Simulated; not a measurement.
# IrCl3 monolayer: dipole of the cell against applied field, fitted and tested on a withheld row

System: IrCl3 monolayer, 6 Cl and 2 Ir in the cell. Cell as run: a = 6.065, b = 6.065, c = 20.598 Å, angles 90.0, 90.0, 120.0°, 8 atoms. From the study “IrCl3 monolayer in a perpendicular field”.

Method: plane-wave DFT, PBE-D3(BJ), built-in PAW; response to a field along the normal, atoms held. The program's warnings: xc potential rough in thin density. Semilocal functionals give gaps that are too small, and excitons are not included. The field series itself is without spin-orbit coupling.

The table, with one value held back:

```csv
applied field (V/Å),dipole of the cell (e·Å)
-0.25,-0.1781
-0.03,-0.0214
0,0.0000
0.03,0.0214
0.15,0.1068
0.25,?
```

What dipole of the cell should the row at applied field = 0.25 V/Å hold? Fit a suitable law to the other rows.

**Law.** In a weak field the induced dipole is proportional to the field, so the points should lie on a straight line whose intercept is the permanent dipole. In symbols, p = c0 + c1 F, with dipole of the cell in e·Å.

**Fit.** Least squares on 5 rows: the means are -0.02 for F and -0.01426 for the value; the sums about the means are Sxx = 0.0848 and Sxy = 0.060403. So c1 = Sxy/Sxx = 0.7123 and c0 = -0.01426 − c1 × (-0.02) = -1.4009e-5.

```csv
applied field (V/Å),computed,fit,computed − fit
-0.25,-0.1781,-0.17809,-0.00001
-0.03,-0.0214,-0.02138,-0.00002
0,0.0000,-0.00001,0.00001
0.03,0.0214,0.02135,0.00005
0.15,0.1068,0.10683,-0.00003
```

The slope, 0.712 e Å²/V, is the response of the cell; times 14.40 eV Å it is a polarisability volume α of 10.3 Å³. Over the cell's area of 31.85 Å², 4πα/A = 4.05 Å, which in a slab model is d (1 − 1/ε).

**Prediction.** At applied field = 0.25 V/Å the law predicts 0.17806 e·Å. The computed value is 0.1781 e·Å, within one unit of its last digit of the prediction. The row lies beyond the fitted rows, so this is an extrapolation. The miss is of the size of the rounding of the printed values.

Wall times in the study that this comes from, which may hold more runs than are used here (PBE-D3(BJ), IrCl3, 8 atoms, k-mesh 12×12×1, cutoff 420 eV), all on 4 threads of Intel Xeon Platinum 8488C (Sapphire Rapids), shared host:

| run | runs | wall time |
| --- | --- | --- |
| SCF, bands and DOS | 2 | 31 to 32 s each |
| SCF and bands | 4 | 18 to 19 s each |

[Logs are printed without paths, hosts, clocks, repeated set-up lines and the standing remarks that a program may print on its own settings, such as how far it seeks lower states.]

[Hosts, paths, dates, database ids (printed as entryN), source tags and the programs' standing remarks are cut or masked in the printed files.]

[Maps of the electrostatic potential energy from the program leave out the sawtooth potential of an applied field or a dipole correction, so their vacuum need not be flat; planar profiles and work functions include it.]
